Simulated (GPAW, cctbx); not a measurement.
## Reading charge transfer from structure factors

Li3Cr, Pm-3m (no. 221), a = 4.1797 Å, b = 4.1797 Å, c = 4.1797 Å, α = 90.00°, β = 90.00°, γ = 90.00°.

```
atom  mult.    x    y  z
 Cr1      1    0    0  0
 Li1      3  1/2  1/2  0
```

The cell comes from substitution in a known structure type and wasn't matched to any measured phase.

Absolute values of the static structure factors of the conventional cell from DFT (PBE, GPAW) against free spherical atoms, in electrons:

```csv
hkl,d (Å),free atoms,crystal
010,4.180,18.97,18.85
011,2.955,17.40,17.22
111,2.413,23.06,22.86
020,2.090,21.76,21.64
021,1.869,14.34,14.29
121,1.706,13.62,13.59
022,1.478,18.06,18.06
122,1.393,11.91,11.91
030,1.393,11.91,11.91
031,1.322,11.46,11.46
```

**Question.** Which way does charge move, and which reflections show it best?

Project each element's phase sum on the total phase. |F| rises if density moves to atoms that scatter in phase and falls if it moves to atoms that scatter against it; the rule is for low angles, since changes of shape take over beyond. Where all elements are in phase the terms compete, and the compactness of the donor's and the acceptor's density matters too.

| hkl | Cr in phase | Li in phase | change (e) | (%) |
| --- | --- | --- | --- | --- |
| 010 | +1.0 | -1.0 | -0.12 | -0.6 |
| 011 | +1.0 | -1.0 | -0.19 | -1.1 |
| 111 | +1.0 | +3.0 | -0.20 | -0.9 |
| 020 | +1.0 | +3.0 | -0.12 | -0.6 |
| 021 | +1.0 | -1.0 | -0.06 | -0.4 |
| 121 | +1.0 | -1.0 | -0.02 | -0.2 |
| 022 | +1.0 | +3.0 | 0.00 | 0.0 |
| 122 | +1.0 | -1.0 | 0.00 | 0.0 |

Low-angle reflections that set elements apart and change by more than 0.05 e: 010, 011 and 021 (121 hardly moves and tells little). The signs fit a gain of density on Li and a loss on Cr. The best witness is 011, -1.1 %, where Li enters with -1.0. The real-space density agrees: Voronoi charges Cr +0.17, Li -0.06 e. The shortest bond, Cr–Li, has Δρ = +0.01 e/Å³ at its midpoint. Limits: a ferromagnetic start is the only order tried, and the real ground state may be antiferromagnetic or insulating.

What the underlying runs cost (Li3Cr), on shared hosts:

| program | run | level | atoms | k-mesh | cutoff | hardware | wall time |
| --- | --- | --- | --- | --- | --- | --- | --- |
| GPAW | relaxation | PBE, spin-polarised | 4 | 5×5×5 | 670 eV | 4 MPI ranks of Arm Neoverse N1 | 34 s |
| GPAW | SCF and density | PBE, spin-polarised | 4 | 6×6×6 | 550 eV | 4 MPI ranks of Arm Neoverse N1 | 18 s |
| cctbx | structure factors | – | – | – | – | 1 thread of Arm Neoverse N1 | 0.38 s |

Each time is that of one step. Some steps read the files of earlier runs, which need not all be listed here.

[Outputs are excerpts: Python notices, other lines and further rows are left out; steps that failed or that the build refused (PBEsol, TPSS) are not shown.]

[Logs are printed without paths, hosts, clocks, repeated set-up lines and the standing remarks that a program may print on its own settings, such as how far it seeks lower states.]
